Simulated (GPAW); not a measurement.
# Si K ELNES/XANES of diamond-type (Si)₁₋ₓ(Ge)ₓ at x = 0.125 from DFT, part 2 of 3

Aim: the Si K edge in diamond-type (Si)₁₋ₓ(Ge)ₓ at x = 0.125, one member of a composition series.

GPAW 26.7.0; X-ray absorption from dipole matrix elements to empty bands, plane-wave PAW PBE.

So far. Step 3 (Ground state of the crystal): The mesh shows a gap of 0.46 eV. The excited electron is kept all the same, so that all members of the series, with or without a gap, are treated alike.

**5. Spectrum with XCH, Si atom 1**

The holes are 7.7 Å apart. In GPAW the data set carries the hole's charge, so charge=0 means a charged cell and charge=-1 a neutral one. The excited electron is kept in the cell, where it fills the lowest empty states and screens the hole. After the field has converged, empty bands are computed with the density fixed and the dipole matrix elements are summed.

The absorber has 1 Si at 2.34 Å, 2 Si at 2.35 Å and 1 Si at 2.36 Å (tetrahedral).

Input file xas.py:

```python
import numpy as np
from ase import Atoms
from ase.parallel import parprint, paropen
from gpaw import GPAW, PW, FermiDirac, Mixer, MixerDif, setup_paths
from gpaw.test import gen
setup_paths.insert(0, '.')
gen('Si', name='fch1s', xcname='PBE', corehole=(1, 0, 1), write_xml=True)
from gpaw.mpi import world
world.barrier()

atoms = Atoms('Si2GeSiGeSi11',
    cell=[[0, 5.459375, 5.459375],
     [5.459375, 0, 5.459375],
     [5.459375, 5.459375, 0]],
    scaled_positions=[[0.9983321, 0.00032, 0.0005169],
     [0.126969, 0.1217958, 0.1221638],
     [0.0010704, 0.0001122, 0.5003962],
     [0.1278325, 0.1263632, 0.6272137],
     [0.0001012, 0.5000523, 0.0008234],
     [0.1257569, 0.6269331, 0.1281512],
     [0.999411, 0.4997086, 0.5015839],
     [0.1280477, 0.6218263, 0.6225488],
     [0.4986888, 0.0011629, 0.9990381],
     [0.623236, 0.1262459, 0.1245517],
     [0.5010601, 0.9998679, 0.4995616],
     [0.6212001, 0.1268111, 0.6256439],
     [0.4990655, 0.501115, 0.0005873],
     [0.6201642, 0.6276901, 0.1262242],
     [0.4997785, 0.5002941, 0.4996664],
     [0.6242987, 0.6249744, 0.6255936]],
    pbc=True)
atoms.calc = calc = GPAW(legacy_gpaw=True, mode=PW(400, force_complex_dtype=True), xc='PBE', setups={0: 'fch1s'},
    kpts={'size': (3, 3, 3), 'gamma': True}, occupations=FermiDirac(0.04),
    charge=-1, mixer=Mixer(0.1, 5, 50), maxiter=150,
    convergence={'density': 0.0001, 'eigenstates': 1e-6}, txt='scf.txt')
energy = atoms.get_potential_energy() + calc.get_reference_energy()
ef = calc.get_fermi_level()
out = dict(energy=energy, fermi=ef, forces=atoms.get_forces().tolist())
parprint(f'all-electron energy {energy:.4f} eV, Fermi level {ef:.4f} eV')
ev = np.array([[calc.get_eigenvalues(k, s) for k in range(len(calc.get_ibz_k_points()))] for s in range(calc.get_number_of_spins())])
out['homo'], out['lumo'], out['counts'] = ev[ev < ef].max(), ev[ev > ef].min(), sorted(set((ev < ef).sum((0, 2)).tolist()))
out['filled'] = (ev[:, 0] < ef).sum(1).tolist()

from ase.units import Ha
from gpaw.xas import dipole_matrix_elements
nb = int(calc.get_number_of_electrons() / 2) + 167
top, nb = nb, nb + 8 + nb // 12
nscf = calc.fixed_density(kpts={'size': (4, 4, 4), 'gamma': True}, nbands=nb,
    convergence={'bands': top, 'eigenstates': 5e-3}, maxiter=60, txt='nscf.txt')
cell = atoms.cell.array
ops = [cell.T @ U.T @ np.linalg.inv(cell.T) for U in nscf.wfs.kd.symmetry.op_scc]
filled = [32]  # bands filled in the ground state, by spin
E = np.arange(-6, 30, 0.1)
fwhm = np.interp(E, [4, 25], [0.9, 3.5])
Y, X, zero, highest = 0, 0, 1e9, 1e9
for spin in range(nscf.get_number_of_spins()):
    wfs = nscf.wfs
    mine = wfs.bd.get_slice()  # this rank's bands
    A = dipole_matrix_elements(wfs.setups[0])
    eps = np.zeros((wfs.kd.nibzkpts, nb))
    d = np.zeros((3, A.shape[1], wfs.kd.nibzkpts, nb), complex)
    for kpt in wfs.kpt_u:
        if kpt.s == spin and 0 in kpt.P_ani:
            eps[kpt.k, mine] = kpt.eps_n * Ha
            d[:, :, kpt.k, mine] = (kpt.weight * wfs.nspins / 2) ** 0.5 * np.inner(A, kpt.P_ani[0])
    world.sum(eps)
    world.sum(d)
    T = np.einsum('amkn,bmkn->abkn', d, d.conj()).real
    T = sum(np.einsum('ai,ijkn,bj->abkn', R, T, R) for R in ops) / len(ops)
    empty = np.ones_like(eps, bool) & (np.arange(nb) >= filled[spin])
    zero, highest = min(zero, eps[empty].min()), min(highest, eps[:, top - 1].min())
    lines = [(eps, T, empty)] if spin == 0 else lines + [(eps, T, empty)]
for eps, T, empty in lines:
    f = np.einsum('aakn->akn', T).reshape(3, -1)
    x = eps.ravel() - zero
    w = np.interp(x, E, fwhm) / 2.35482
    g = np.exp(-0.5 * ((E[:, None] - x) / w) ** 2) / (w * (2 * np.pi) ** 0.5)
    Y = Y + (f * empty.ravel()) @ g.T
    X = X + (f * ~empty.ravel()) @ g.T
out.update(E=E.round(2).tolist(), xas=Y.tolist(), xes=X.tolist(), zero=zero, valid=highest - zero, nk=len(eps), nb=nb)
for i in range(0, len(E), 10):
    parprint(f'{E[i]:7.2f}', *(f'{v:10.3e}' for v in Y[:, i]))
import json
with paropen('out.json', 'w') as f:
    json.dump(out, f)
```

Launch:

```console
> OMP_NUM_THREADS=1 mpirun -n 4 gpaw python xas.py
```

Numbers of over 12 decimals in the logs are rounded to 6 here.

The program printed:

```text
Input parameters:
  charge: -1
  convergence: {density: 0.0001,
                eigenstates: 1e-06}
  kpts: {gamma: True,
         size: (3, 3, 3)}
  maxiter: 150
  mixer: {backend: pulay,
          beta: 0.1,
          method: separate,
          nmaxold: 5,
          weight: 50}
  mode: {ecut: 400.0,
         force_complex_dtype: True,
         name: pw}
  occupations: {fixmagmom: False,
                name: fermi-dirac,
                width: 0.04}
  setups: {0: fch1s}
  xc: PBE

Initialize ...

[... PAW data sets ...]

Reference energy: -222742.687662  # eV

Spin-paired calculation

[... convergence settings ...]
Symmetries present (total): 1
  [... symmetry matrices ...]

27 k-points: 3 x 3 x 3 Monkhorst-Pack grid
14 k-points in the irreducible part of the Brillouin zone
       k-points in crystal coordinates                weights
   0:     0.00000000    0.00000000    0.00000000          1/27
   1:     0.00000000    0.00000000    0.33333333          2/27
   2:     0.00000000    0.33333333   -0.33333333          2/27
   3:     0.00000000    0.33333333    0.00000000          2/27
   4:     0.00000000    0.33333333    0.33333333          2/27
   5:     0.33333333   -0.33333333   -0.33333333          2/27
   6:     0.33333333   -0.33333333    0.00000000          2/27
   7:     0.33333333   -0.33333333    0.33333333          2/27
   8:     0.33333333    0.00000000   -0.33333333          2/27
   9:     0.33333333    0.00000000    0.00000000          2/27
          ...
  13:     0.33333333    0.33333333    0.33333333          2/27

Wave functions: Plane wave expansion
  Cutoff energy: 400.000 eV
  Number of coefficients (min, max): 5888, 5961
  Pulay-stress correction: 0.000000 eV/Ang^3 (de/decut=0.000000)
  Using FFTW library
  Wavefunction extrapolation:
    Improved wavefunction reuse through dual PAW basis

Occupation numbers: Fermi-Dirac:
  width: 0.0400  # eV

Eigensolver
   Davidson(niter=2)

Densities:
  Coarse grid: 36*36*36 grid
  Fine grid: 72*72*72 grid
  Total Charge: 0.000000

Density mixing:
  Method: separate
  Backend: pulay
  Linear mixing parameter: 0.1
  old densities: 5
  Width of damping distribution: 1.1
  Damping of long wavelength oscillations: 50

[... Hamiltonian set-up ...]
Number of atoms: 16
Number of atomic orbitals: 64
Number of bands in calculation: 43
Number of valence electrons: 65
Bands to converge: occupied

... initialized

Initializing position-dependent things.

Density initialized from atomic densities
Creating initial wave functions:
  43 bands from LCAO basis set

                         Si
                              Si
                            Si

                    Si
          Si         Si Si
               Si        Si
             Si           Si

                  Si
                    Si
              Ge
           Si
               Ge

Atomic positions and initial magnetic moments

Positions:
   0 Si     0.004569    5.453091    5.452016    ( 0.0000,  0.0000,  0.0000)
   1 Si     1.331867    1.360109    1.358100    ( 0.0000,  0.0000,  0.0000)
   2 Ge     2.732463    2.737694    0.006456    ( 0.0000,  0.0000,  0.0000)
   3 Si     4.114059    4.122080    1.387750    ( 0.0000,  0.0000,  0.0000)
   4 Ge     2.734468    0.005048    2.730526    ( 0.0000,  0.0000,  0.0000)
   5 Si     4.122288    1.386180    4.109217    ( 0.0000,  0.0000,  0.0000)
   6 Si     5.466431    8.194494    8.184256    ( 0.0000,  0.0000,  0.0000)
[...]
13 Si     4.115901    4.074814    6.812505    ( 0.0000,  0.0000,  0.0000)
  14 Si     5.459159    5.456345    5.459771    ( 0.0000,  0.0000,  0.0000)
  15 Si     6.827320    6.823631    6.820250    ( 0.0000,  0.0000,  0.0000)

Unit cell:
           periodic     x           y           z      points  spacing
  1. axis:    yes    0.000000    5.459375    5.459375    36     0.1751
  2. axis:    yes    5.459375    0.000000    5.459375    36     0.1751
  3. axis:    yes    5.459375    5.459375    0.000000    36     0.1751

  Lengths:   7.720722   7.720722   7.720722
  Angles:   60.000000  60.000000  60.000000

Effective grid spacing dv^(1/3) = 0.1911

iter:   1   -97.359668
iter:   2   -95.525228   -1.65  -0.78
iter:   3   -94.066032   -1.52  -0.83
iter:   4   -93.972351   -2.53  -1.00
iter:   5   -94.007911   -2.49  -1.24
iter:   6   -93.997403   -2.84  -1.86
iter:   7   -93.979074c  -3.60  -1.91
iter:   8   -93.991974c  -3.17  -2.24
iter:   9   -93.974422c  -3.41  -2.23
iter:  10   -93.974412c  -5.10  -3.05
iter:  11   -93.974412c  -5.11  -3.12
iter:  12   -93.974284c  -5.69  -3.23
iter:  13   -93.974316c  -5.81  -3.60
iter:  14   -93.974297c  -6.63c -3.63
iter:  15   -93.974295c  -7.10c -3.98
iter:  16   -93.974295c  -8.33c -4.17c

Converged after 16 iterations.

Dipole moment: (-24.381055, -23.695955, -23.719491) |e|*Ang

Energy contributions relative to reference atoms: (reference = -222742.687662)

Kinetic:       +137.326314
Potential:     -124.609973
External:        +0.000000
XC:            -106.210321
Entropy (-ST):   -0.025416
Local:           -0.467607
SIC:             +0.000000
--------------------------
Free energy:    -93.987003
Extrapolated:   -93.974295

Showing only first 2 kpts
 Kpt  Band  Eigenvalues  Occupancy
  0    30      5.33983    2.00000
  0    31      5.34669    2.00000
  0    32      5.56364    1.99999
  0    33      5.88722    1.96608

  1    30      4.87489    2.00000
  1    31      4.90248    2.00000
  1    32      6.03362    1.19723
[...]
Fermi level: 6.04960

No gap
No difference between direct/indirect transitions

Forces in eV/Ang:
  0 Si    0.00411    0.02809    0.02368
  1 Si   -0.04812    0.10949    0.12013
  2 Ge    0.00391   -0.00808   -0.27384
  3 Si   -0.06214   -0.06388    0.19417
  4 Ge    0.01080   -0.27209   -0.00316
  5 Si   -0.08000    0.20163   -0.04114
  6 Si    0.21831   -0.00542    0.01354
[...]
13 Si    0.06221   -0.02728   -0.06872
 14 Si    0.00239    0.01130    0.00751
 15 Si   -0.02281   -0.00976   -0.01109
Scalar-relativistic atomic PBE calculation for Si (Silicon, Z=14)
Core hole in 1s state (1s occupation: 1.0)
450 radial gridpoints.
|------------------------------------------------|
|------------------------------------------------|
[... the atom generator's iteration count ...]

Energy contributions:
-------------------------
Kinetic:     +221.745190
XC:           -16.785200
Potential:   -426.372331
-------------------------
Total:       -221.412342

state      eigenvalue         ekin         rmax
-----------------------------------------------
1s^1.0 :   -71.206846    96.114624        0.072
2s^2.0 :    -6.491723    14.943914        0.433
2p^6.0 :    -4.995075    14.633345        0.356
3s^2.0 :    -0.832019     2.235437        1.584
3p^2.0 :    -0.528006     1.735896        1.752
-----------------------------------------------
(units: Bohr and Hartree)

Generating PAW setup
Kinetic energy of the core from tauc = 214.240136
Cutoffs:
rc(s)=2.000
rc(p)=2.000
rc(d)=2.000
rc(vbar)=1.800
rc(comp)=2.000
rc(nct)=2.000

Kinetic energy of the core states: 213.802523
Charge: 1.0
Core electrons: 9.0
Valence electrons: 4.0
Pseudo-core charge: 0.074419
Shape function alpha=2.500
Pseudo-electron charge 4.463919
state    eigenvalue         norm
--------------------------------
3s(2) :    -0.832019     1.189601
*s    :     0.167981
3p(2) :    -0.528006     1.005149
*p    :     0.471994
*d    :     0.000000
--------------------------------

Diagonalizing with gridspacing h=0.050

state   all-electron     PAW
-------------------------------
3s:      -0.832019    -0.832268
3p:      -0.528006    -0.528057
*d:                   -0.145245
*f:                   -0.019937
-------------------------------
all-electron energy -222836.6620 eV, Fermi level 6.0496 eV
[...]
27.00  4.651e-06  4.613e-06  4.612e-06
  28.00  4.390e-06  4.357e-06  4.358e-06
  29.00  4.028e-06  4.012e-06  4.018e-06
```

It took 4.3 min on 4 MPI ranks of Arm Neoverse V2, shared host; peak memory 0.63 GiB; 17 min of CPU time.

The Si K spectrum, Si atom 1, excited-electron core hole (neutral cell) (energy from the bottom of the conduction band, which holds the excited electron; intensity scaled to a mean of 1 over the first 20 eV):

```
E (eV)  isotropic  ε ∥ x  ε ∥ y
  -2.0       0.00   0.00   0.00
  -1.5       0.00   0.00   0.00
  -1.0       0.00   0.00   0.00
  -0.5       0.01   0.02   0.01
   0.0       0.15   0.17   0.14
   0.5       0.54   0.59   0.52
   1.0       1.00   1.02   0.99
   1.5       1.34   1.36   1.33
   2.0       1.27   1.26   1.27
   2.5       1.16   1.10   1.18
   3.0       1.45   1.38   1.49
   3.5       1.69   1.63   1.72
   4.0       1.61   1.58   1.62
   4.5       1.18   1.20   1.17
   5.0       0.96   1.01   0.94
   5.5       0.83   0.87   0.82
   6.0       0.84   0.85   0.84
   6.5       1.21   1.22   1.20
   7.0       1.36   1.40   1.34
   7.5       1.04   1.08   1.02
   8.0       0.78   0.81   0.76
   8.5       0.83   0.84   0.82
   9.0       1.06   1.06   1.06
   9.5       1.21   1.19   1.22
  10.0       1.14   1.11   1.16
  10.5       1.00   0.97   1.01
  11.0       0.90   0.89   0.91
  11.5       0.91   0.90   0.91
  12.0       0.99   0.99   1.00
  12.5       1.09   1.07   1.10
  13.0       1.14   1.11   1.15
  13.5       1.09   1.07   1.11
  14.0       0.98   0.97   0.98
  14.5       0.84   0.84   0.85
  15.0       0.75   0.74   0.75
  15.5       0.72   0.71   0.73
  16.0       0.76   0.73   0.77
  16.5       0.81   0.78   0.83
  17.0       0.86   0.83   0.87
  17.5       0.87   0.85   0.87
  18.0       0.84   0.84   0.84
  18.5       0.80   0.82   0.80
  19.0       0.78   0.80   0.77
  19.5       0.77   0.79   0.76
  20.0       0.76   0.78   0.76
  20.5       0.76   0.77   0.75
  21.0       0.74   0.75   0.74
  21.5       0.71   0.72   0.71
  22.0       0.68   0.69   0.67
  22.5       0.65   0.66   0.65
  23.0       0.65   0.65   0.65
  23.5       0.67   0.67   0.67
  24.0       0.71   0.71   0.71
  24.5       0.77   0.77   0.77
  25.0       0.83   0.83   0.83
  25.5       0.88   0.88   0.88
```

Main maxima below 24 eV (height): 1.7 eV (1.38), 3.7 eV (1.71), 6.9 eV (1.38), 9.6 eV (1.21), 13.0 eV (1.14) and 17.4 eV (0.87). A K edge sees empty p states on the absorber.

The total-energy difference is 1851.62 eV. One term is added: -14.97 eV, since the hole is spin-paired here and a spin-polarised one costs that much less in the free atom (computed apart). The photon energy is then 1836.65 eV. The tabulated edge of the element is 1839 eV. The functional leaves an error of a few eV in such absolute values.

**6. Cell without a hole, the energy reference**

The absorbing element, whose data set is made anew, changes for the next run, so it gets a reference energy of its own.

Input file scf.py:

```python
import numpy as np
from ase import Atoms
from ase.parallel import parprint, paropen
from gpaw import GPAW, PW, FermiDirac, Mixer, MixerDif, setup_paths
from gpaw.test import gen
setup_paths.insert(0, '.')
gen('Ge', name='nch1s', xcname='PBE', corehole=(1, 0, 0), write_xml=True)
from gpaw.mpi import world
world.barrier()

atoms = Atoms('Si2GeSiGeSi11',
    cell=[[0, 5.459375, 5.459375],
     [5.459375, 0, 5.459375],
     [5.459375, 5.459375, 0]],
    scaled_positions=[[0.9983321, 0.00032, 0.0005169],
     [0.126969, 0.1217958, 0.1221638],
     [0.0010704, 0.0001122, 0.5003962],
     [0.1278325, 0.1263632, 0.6272137],
     [0.0001012, 0.5000523, 0.0008234],
     [0.1257569, 0.6269331, 0.1281512],
     [0.999411, 0.4997086, 0.5015839],
     [0.1280477, 0.6218263, 0.6225488],
     [0.4986888, 0.0011629, 0.9990381],
     [0.623236, 0.1262459, 0.1245517],
     [0.5010601, 0.9998679, 0.4995616],
     [0.6212001, 0.1268111, 0.6256439],
     [0.4990655, 0.501115, 0.0005873],
     [0.6201642, 0.6276901, 0.1262242],
     [0.4997785, 0.5002941, 0.4996664],
     [0.6242987, 0.6249744, 0.6255936]],
    pbc=True)
atoms.calc = calc = GPAW(legacy_gpaw=True, mode=PW(400, force_complex_dtype=True), xc='PBE', setups={2: 'nch1s'},
    kpts={'size': (3, 3, 3), 'gamma': True}, occupations=FermiDirac(0.02),
    charge=0, mixer=Mixer(0.1, 5, 50), maxiter=150,
    convergence={'density': 0.0001, 'eigenstates': 1e-6}, txt='scf.txt')
energy = atoms.get_potential_energy() + calc.get_reference_energy()
ef = calc.get_fermi_level()
out = dict(energy=energy, fermi=ef, forces=atoms.get_forces().tolist())
parprint(f'all-electron energy {energy:.4f} eV, Fermi level {ef:.4f} eV')
ev = np.array([[calc.get_eigenvalues(k, s) for k in range(len(calc.get_ibz_k_points()))] for s in range(calc.get_number_of_spins())])
out['homo'], out['lumo'], out['counts'] = ev[ev < ef].max(), ev[ev > ef].min(), sorted(set((ev < ef).sum((0, 2)).tolist()))
out['filled'] = (ev[:, 0] < ef).sum(1).tolist()
import json
with paropen('out.json', 'w') as f:
    json.dump(out, f)
```

Launch:

```console
> OMP_NUM_THREADS=1 mpirun -n 4 gpaw python scf.py
```

The program printed:

```text
Input parameters:
  convergence: {density: 0.0001,
                eigenstates: 1e-06}
  kpts: {gamma: True,
         size: (3, 3, 3)}
  maxiter: 150
  mixer: {backend: pulay,
          beta: 0.1,
          method: separate,
          nmaxold: 5,
          weight: 50}
  mode: {ecut: 400.0,
         force_complex_dtype: True,
         name: pw}
  occupations: {fixmagmom: False,
                name: fermi-dirac,
[...]
4s(2) :    -0.430924     1.107261
*s    :     0.569076
4p(2) :    -0.143178     1.010051
*p    :     0.856822
*d    :     0.000000
--------------------------------

Diagonalizing with gridspacing h=0.050

state   all-electron     PAW
-------------------------------
4s:      -0.430924    -0.431199
4p:      -0.143178    -0.143361
*d:                    0.031896
*f:                    0.067241
-------------------------------
all-electron energy -224688.2873 eV, Fermi level 5.6743 eV
[key lines of the parts left out:]
Converged after 16 iterations.
Dipole moment: (-23.805732, -23.160904, -23.190749) |e|*Ang
Free energy:    -84.191275
Fermi level: 5.67430
```

It took 30 s on 4 MPI ranks; peak memory 0.29 GiB; 2 min of CPU time.

Reference energy: -224688.287 eV with the cores included.

(Part 2 of 3 ends here.)

[Banner, clock and machine lines of the logs are left out without a mark of their own.]

[Logs are printed without paths, hosts, clocks, repeated set-up lines and the standing remarks that a program may print on its own settings, such as how far it seeks lower states.]

[Hosts, paths, dates, database ids (printed as entryN), source tags and the programs' standing remarks are cut or masked in the printed files.]

[Lists of maxima count a maximum above −3 eV only where it reaches 4 % of the highest in the window and stands out from its surroundings by 2 % of it (1.5 % where it reaches 55 %); shoulders and weaker maxima are passed over, and of the rest the first, up to two pre-edge ones and the few strongest are named.]
